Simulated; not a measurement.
Records of electronic-structure calculations.

### Simulated STM of Zr(0001)-(2x2)-Au, hcp site

The cell holds 17 atoms: 16 Zr and 1 Au. Its edges and angles: a = 6.460 Å, b = 6.460 Å, c = 27.283 Å, α = 90.0°, β = 90.0°, γ = 60.0°. Vacuum lies along c.

- method: plane-wave DFT, PBE-D3(BJ), built-in PAW; Tersoff-Hamann images (and 3 further levels or steps)
- program: unnamed code
- settings of one run: cutoff 420 eV, 12×12×1 k-mesh, Fermi-Dirac occupations, smearing width 0.05 eV, surface Zr(0001)-(2x2)-Au, hcp site, biases (-0.3, -1, -2, 0.3, 1, 2) V, heights (3.5) Å, PAW set soft 2
- cost: 6 runs, 5.3 min in all on 4 threads of Intel Xeon Platinum 8559C (Emerald Rapids), shared host (the runs of this entry)
- notes: The program’s warnings: xc potential rough in thin density. The in-plane cell was held at the value typed in, not relaxed. Spin-orbit coupling is left out, which matters for the bands of elements this heavy.
- work function: 4.18 eV
- filled states, sample bias -0.3 V, setpoint the mean density at 3.5 Å: corrugation 0.45 Å, highest over Au
- filled states, sample bias -1 V, setpoint the mean density at 3.5 Å: corrugation 0.56 Å, highest over Au
- filled states, sample bias -2 V, setpoint the mean density at 3.5 Å: corrugation 0.77 Å, highest over Au
- empty states, sample bias +0.3 V, setpoint the mean density at 3.5 Å: corrugation 0.89 Å, highest over Au
- empty states, sample bias +1 V, setpoint the mean density at 3.5 Å: corrugation 1.2 Å, highest over Au
- empty states, sample bias +2 V, setpoint the mean density at 3.5 Å: corrugation 1.4 Å, highest over Au

The bright spots lie over Au in the filled states and over Au in the empty states, with corrugations from 0.45 to 1.4 Å. Between 3 and 5 Å the density falls as exp(−2κz) with κ from 0.97 to 1.21 Å⁻¹, so the current drops by a factor of 6.9 to 11 per ångström.

[Hosts, paths, dates, database ids (printed as entryN), source tags and the programs' standing remarks are cut or masked in the printed files.]
